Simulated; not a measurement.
Computed results, one entry a study.

```cif
data_cr2sno
_symmetry_space_group_name_H-M 'P 1'
_symmetry_Int_Tables_number 1
_cell_length_a 2.9933
_cell_length_b 2.9933
_cell_length_c 22.6727
_cell_angle_alpha 90.000
_cell_angle_beta 90.000
_cell_angle_gamma 120.000
_cell_volume 175.92
loop_
_atom_site_label
_atom_site_type_symbol
_atom_site_fract_x
_atom_site_fract_y
_atom_site_fract_z
_atom_site_occupancy
S1 S 0.33333 0.66667 0.39695 1
Cr2 Cr 0.66667 0.33333 0.46755 1
N3 N 0.00000 0.00000 0.51042 1
Cr4 Cr 0.33333 0.66667 0.56450 1
O5 O 0.66667 0.33333 0.60305 1
_calc_subject 'Cr2NOS MXene monolayer in a perpendicular field'
_calc_method 'plane-wave DFT, PBE-D3(BJ), built-in PAW (and 1 further level or step)'
_calc_program 'unnamed code'
_calc_settings_of_one_run 'cutoff 420 eV, 18×18×1 k-mesh, smearing width 0.02585 eV, collinear spin, 1 layers, stack Cr2NOS MXene monolayer, starting moments 0.09 -1.71 0.03 1.99 -0.01 μB'
_calc_cost '4 runs, 7 min in all on 2 threads of Intel Xeon Platinum 8259CL at 2.50GHz (Skylake/Cascade Lake), shared host (the runs of this entry)'
_calc_notes 'The run is spin-polarised, with a total moment of 0.49 μB a cell (absolute 4.79). The program’s warnings: xc potential rough in thin density. There is no gap over 0.03 eV, with or without the field. For an open d or f shell that can be the fault of a semilocal functional without a Hubbard term. The MXene’s terminations sit over the metal atoms of its far layer; the site over carbon or nitrogen, which some compounds prefer, was not run.'
_calc_gap_without_field 'none'
_calc_work_function_upper_face '6.55 eV'
_calc_step_between_the_vacuum_levels '1.00 eV'
_calc_equivalent_conductor_thickness_atoms_held '6.31 Å'
```

[Logs are printed without paths, hosts, clocks, repeated set-up lines and the standing remarks that a program may print on its own settings, such as how far it seeks lower states.]

[Hosts, paths, dates, database ids (printed as entryN), source tags and the programs' standing remarks are cut or masked in the printed files.]

[Maps of the electrostatic potential energy from the program leave out the sawtooth potential of an applied field or a dipole correction, so their vacuum need not be flat; planar profiles and work functions include it.]
